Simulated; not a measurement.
# TlCuI2 (invented, CuAu-ordered zincblende type): hot electrons and the phonons, part 4 of 4

Aim: follow the phonons of TlCuI2 (invented, CuAu-ordered zincblende type) as the electron temperature rises. The cell was relaxed beforehand at this level; its volume lies 19.4 % over that of the starting entry.

DFT PBE, scalar-relativistic, plane waves, PAW.

So far, highest frequency (cm⁻¹): step 9 (dispersion with thermal carriers, carrier screening no) 127. The relaxed cell has a = 4.542, c = 7.863 Å (conventional setting).

### Step 10. Dispersion with thermal carriers, carrier screening yes

Input file input.yaml:

```yaml
crystal:
  lattice:
    - [4.5422248441, 0.0, 0.0]
    - [0.0, 4.5422248441, 0.0]
    - [0.0, 0.0, 7.8628189394]
  atoms:
    - { symbol: Cu, position: [0.0, 0.0, 0.0] }
    - { symbol: Tl, position: [0.5, 0.5, 0.5] }
    - { symbol: I, position: [0.0, 0.5, 0.1769777227] }
    - { symbol: I, position: [0.5, 0.0, 0.8230222773] }
kpoints:
  mp_grid: { grid: [8, 8, 4] }
hamiltonian:
  xc: pbe
scf:
  occupations: { method: fermi_dirac, width: 0.45 }
  n_extra_bands: 10
output:
  eigenvalues: true
phonons:
  method: dfpt
  qmesh: [2, 2, 2]
  temperatures: { t_max: 1000, t_step: 50 }
  qpath:
    path:
      - [[0.0, 0.0, 0.0], [0.0, 0.5, 0.0], [0.5, 0.5, 0.0], [0.0, 0.0, 0.0], [0.0, 0.0, 0.5], [0.0, 0.5, 0.5], [0.5, 0.5, 0.5], [0.0, 0.0, 0.5]]
      - [[0.0, 0.5, 0.0], [0.0, 0.5, 0.5]]
      - [[0.5, 0.5, 0.0], [0.5, 0.5, 0.5]]
    npoints: 10
  carrier_screening: true
```

Command:

```
$ dft run input.yaml --threads 4 --pin off --max-ram 8192MiB --backend cpu --events-out ev --progress --plain --runs-dir out
```

Numbers of over 12 decimals in the logs are rounded to 6 here.

Log:

```text
[...]
Crystal: 4 atoms, lattice volume = 162.224 Å³
Basis set: ecut = 420 eV, 3179 PW (Γ), exchange–correlation on 64×64×108 points (8 copies of the dense FFT grid, shifted against one another)
Bands: 43, of which v1, the nominal top of the filled ones, is band 33 counted from 1 (32 counted from 0)
Symmetry: 8 space group operations
k-points: 45 of 256 (time reversal used)
[...]
81.00      1             0.9824
         97.69      1             0.0000
        118.93      2             1.3930
        122.47      1             1.6389
  the carriers of the deck's filling screen more than half of the dipole–dipole term, in a medium of the cell's mean ε∞, within 4.77e-1 Å⁻¹ of Γ, 4.20e-1 of the lattice's Debye wave vector; it is laid as they screen it
--- Phonons (arbitrary-q DFPT): 6 irreducible q on the 2×2×2 mesh ---
[...]
interpolated dispersion: 94 rows × 12 modes
[...]
[key lines of the parts left out:]
SCF converged after 11 iterations
Free energy (F): -33096.652833 eV
Fermi energy:    5.804018 eV
```

It took 13 min on 4 threads of Arm Neoverse V2, shared host; peak memory 2.4 GiB.

This step gave:

```yaml
lowest_on_path: -18.65 cm⁻¹
zero_point_energy: 0.04830 eV/cell
share_imaginary: 0.0611
highest_frequency: 120.8 cm⁻¹
mean_frequency: 69.1 cm⁻¹
phonon_gap: 83, 96.5 cm⁻¹, widest gap in the spectrum
```

For the highest frequency, step 9 gave 127 cm⁻¹; this run, with with carrier screening, gives 121 cm⁻¹ (-5 %).

### Step 11. Phonons, smearing width 0.7 eV, width 0.7 eV

A run of this session that gave no result, listed at the end.

input.yaml, the sections that differ from step 10:

```yaml
scf:
  occupations: { method: fermi_dirac, width: 0.7 }
  n_extra_bands: 10
phonons:
  method: dfpt
# crystal, kpoints, hamiltonian, output: as in step 10
```

Log:

```text
scf.n_extra_bands = 10 over 33 filled bands (N_el = 66.0): the run solves 43 bands
zone centre: on kpoints.mp_grid the ground state, and the responses unless they are solved on pairs of k-points, stand on 75 of the mesh's 256 k-points, reduced under 4 symmetry operations, with k and −k counted as one. Each operation leaves every solved displacement unchanged or reverses it
Engine: dft, aarch64-unknown-linux-gnu
Pseudopotentials: kind: paw
Pseudopotential: Cu, paw, valence charge 19, recommended cutoff 420 eV (normal), Cu.paw
Pseudopotential: Tl, paw, valence charge 13, recommended cutoff 420 eV (normal), Tl.paw
Pseudopotential: I, paw, valence charge 17, recommended cutoff 420 eV (normal), I.paw
Functional definition: PBE
  parameter kappa = 0.804
  parameter beta = 0.066725
  exchange = pbe_x(kappa = kappa, mu = beta*pi^2/3)
  correlation = pbe_c(beta = beta)
Crystal: 4 atoms, lattice volume = 162.224 Å³
Basis set: ecut = 420 eV, 3179 PW (Γ), exchange–correlation on 64×64×108 points (8 copies of the dense FFT grid, shifted against one another)
Bands: 43, of which v1, the nominal top of the filled ones, is band 33 counted from 1 (32 counted from 0)
Symmetry: 8 space group operations
k-points: 75 of 256 (irreducible under 4 space group operations, time reversal used)
Non-local potential: Cu, projectors of the file, l = 0: 3, l = 1: 2, l = 2: 3, l = 3: 1
Non-local potential: Tl, projectors of the file, l = 0: 2, l = 1: 2, l = 2: 2, l = 3: 1
Non-local potential: I, projectors of the file, l = 0: 2, l = 1: 2, l = 2: 2, l = 3: 2
PAW form: soft (Blöchl's): semilocal exchange-correlation on the pseudo side does not see the compensation charge
PAW one-centre angular grid: Cu, 590 points (default); XC on 64 Gauss nodes
PAW one-centre angular grid: Tl, 590 points (default); XC on 64 Gauss nodes
PAW one-centre angular grid: I, 590 points (default); XC on 64 Gauss nodes
Initial density: superposition of atomic densities (neutral atoms: chi_scale 0, normalization atom), corrected by the library's trained network
Initial wavefunctions: pseudopotential atomic-orbital guess
Functional: x = pbe(κ = 0.804, μ = 0.219515), c = pbe(β = 0.066725)
SCF iter   1: F=—  HF=-33097.558524 eV  |F-HF|=—  |Δ(HF+E_count)|=         —  Δρ=3.66e-2  dr2=2.82e0  ethr=1.77e-3  ⟨swp⟩=9.6  Hψ=14810  notcnv=0
preconditioner: auto → LDOS  [metal: Δε(μ)=0.954 eV  Ē_g=10.955 eV  σ=0.700 eV  W_gap=0.30  n_scr=36 (ndim 8)  ℏωp=18.0 eV  f_vac=0.236  D(μ)=1.82/eV (n_scr^D=6)  β→1.0]
SCF iter   2: F=—  HF=-33097.246842 eV  |F-HF|=—  |Δ(HF+E_count)|=   3.12e-1  Δρ=5.39e-3  dr2=5.43e-2  ethr=1.77e-3  ⟨swp⟩=2.0  Hψ=4430  notcnv=0
SCF iter   3: F=—  HF=-33097.357513 eV  |F-HF|=—  |Δ(HF+E_count)|=   1.11e-1  Δρ=1.89e-2  dr2=3.96e-1  ethr=8.23e-5  ⟨swp⟩=2.0  Hψ=7013  notcnv=0
SCF iter   4: F=—  HF=-33097.300430 eV  |F-HF|=—  |Δ(HF+E_count)|=   5.71e-2  Δρ=1.07e-3  dr2=8.40e-3  ethr=8.23e-5  ⟨swp⟩=2.0  Hψ=5699  notcnv=0
SCF iter   5: F=—  HF=-33097.298658 eV  |F-HF|=—  |Δ(HF+E_count)|=   1.77e-3  Δρ=7.15e-4  dr2=7.15e-4  ethr=1.27e-5  ⟨swp⟩=2.0  Hψ=6007  notcnv=0
SCF iter   6: F=—  HF=-33097.298781 eV  |F-HF|=—  |Δ(HF+E_count)|=   1.23e-4  Δρ=7.16e-5  dr2=9.02e-6  ethr=1.08e-6  ⟨swp⟩=2.0  Hψ=5992  notcnv=0
SCF iter   7: F=—  HF=-33097.298803 eV  |F-HF|=—  |Δ(HF+E_count)|=   2.16e-5  Δρ=3.46e-5  dr2=2.43e-6  ethr=1.37e-8  ⟨swp⟩=2.7  Hψ=5495  notcnv=0
SCF iter   8: F=—  HF=-33097.298806 eV  |F-HF|=—  |Δ(HF+E_count)|=   2.90e-6  Δρ=9.12e-6  dr2=1.27e-7  ethr=3.69e-9  ⟨swp⟩=2.1  Hψ=4835  notcnv=0
SCF iter   9: F=—  HF=-33097.298806 eV  |F-HF|=—  |Δ(HF+E_count)|=   8.94e-8  Δρ=1.33e-6  dr2=6.67e-9  ethr=1.93e-10  ⟨swp⟩=2.7  Hψ=6244  notcnv=0
SCF iter  10: F=—  HF=-33097.298806 eV  |F-HF|=—  |Δ(HF+E_count)|=   1.40e-9  Δρ=2.81e-7  dr2=2.24e-10  ethr=1.01e-11  ⟨swp⟩=2.9  Hψ=6328  notcnv=0
SCF iter  11: F=-33097.298806 eV  HF=-33097.298806 eV  |F-HF|=7.28e-12  |Δ(HF+E_count)|=   2.49e-9  Δρ=4.41e-8  dr2=6.55e-12  ethr=1.00e-12  ⟨swp⟩=5.2  Hψ=18941  notcnv=0
WARN: the bands leave out some 6.376e-5 electrons a cell, over the threshold 1e-5 (by scf.eigensolver.empty_state_threshold): the first level above them, at 12.8092 eV, would hold 8.817e-5 of 2 at k-index 2, k = (0.0000, 0.0000, -0.5000) — raise scf.n_extra_bands (try 56 bands in all)
SCF 1 converged in 11 iterations: F = -33097.298806 eV  dr2 = 6.55e-12
[...]
Step failed. What follows is not a result of the run: it is the report of the last solve that finished, which converged after 11 SCF iterations.
Free energy (F): -33097.298806 eV
Harris-Foulkes:  -33097.298806 eV  (|F-HF|=7.28e-12)
Internal energy: -33094.771904 eV  (E = F + TS)
E sigma→0 (E₀):  -33096.035355 eV
Entropy (-TS):   -2.526902 eV (-631.725 meV/atom)
Fermi energy:    5.788681 eV
--- Per-component energies (eV) ---
  E_band       = -1434.122774
  E_kinetic    = 1007.598055
  E_local      = -12839.431907  (includes V_loc(G=0)·N_el)
  E_nonlocal   = 535.041753
  E_hartree    = 5970.714902
  E_xc         = -573.140414
  E_vxc        = -510.060526  (∫ρ·V_xc dr)
  E_paw        = -21465.345162  (= ΣΔE_a)
  E_vpaw       = -1568.700465  (= ΣTr[D̂ρ^β])
  E_aug_tail   = 0.000293  (compensation charges beyond the density's cutoff)
  E_ewald      = -5730.209424
  E_smearing   = -2.526902  (= −TS)
  E_closure    = 0.000000  (closes the sum)
  Σ components = -33097.298806   (vs F -33097.298806, Δ=0.00e0)
--- Band table (eV; the first three rows and the last of 75) ---
  k-point 0: bands = [... 29 lower, 3.1054, 3.9420, 4.2381, 4.2381, 7.3642, 7.9432, 8.6940, 8.6940, ... 6 higher]
  k-point 1: bands = [... 29 lower, 3.0008, 4.1843, 4.1843, 4.3114, 7.1284, 8.0043, 8.5250, 8.8666, ... 6 higher]
  k-point 2: bands = [... 29 lower, 2.9340, 4.1303, 4.1303, 4.6921, 6.7914, 8.1178, 8.3183, 9.0678, ... 6 higher]
  k-point 74: bands = [... 29 lower, 2.8496, 3.2058, 3.2498, 3.7614, 7.3100, 7.3100, 8.6499, 9.0843, ... 6 higher]
End of that report.
Error: the smearing window of the DFPT response is not contained in the computed bands: every one of the 43 bands at (channel 0, k = (0, 0, 0); k in fractional coordinates), the highest at 12.4058 eV, sits below the window's edge ε_F + 10σ = 12.7887 eV — raise `scf.n_extra_bands` so the smearing tail is resolved (the edge, from the smearing's own ε_F + 10σ on, is sized on the computed levels, and can lie further out once there are more). An automatic count can also stay short for want of memory
```

Run time: 17 s. Hardware: 4 threads; peak memory 0.7 GiB.

The run ended with an error after its SCF cycle had converged; no result of it is taken.

### Step 12. Outcome

```
Fermi-Dirac width x as an electron temperature (eV), first and last : 0.05 and 0.7
electron temperature (K), first and last                            : 580 and 8123
pressure change (GPa), first and last                               : -0.002 and 0.789
gap between the band sets (eV), first and last                      : 0.9569 and 1.457
Fermi level - valence top (eV), first and last                      : 0.4907 and 1.097
largest force component (eV/Å), first and last                      : 8.00e-4 and 0.146
```

What this shows: At the last point the carriers raise the mean pressure on the clamped cell by 0.8 GPa. Frequencies are ranked by size, not followed by pattern, so where modes cross a single mode can soften far more than these figures show. Members whose phonon run failed have blanks; those runs are listed at the end. In the members of the series only the zone centre was solved for the phonons. The ions stay cold while the electrons are hot. Spin–orbit coupling is left out, which can shift and split bands of the heavier elements. The structure was built on a prototype and is not known to exist; its stability against other structures was not tested.

[Launcher and loader lines and one remark on files are left out of these logs.]

[Logs are printed without paths, hosts, clocks, repeated set-up lines and the standing remarks that a program may print on its own settings, such as how far it seeks lower states.]

[Hosts, paths, dates, database ids (printed as entryN), source tags and the programs' standing remarks are cut or masked in the printed files.]
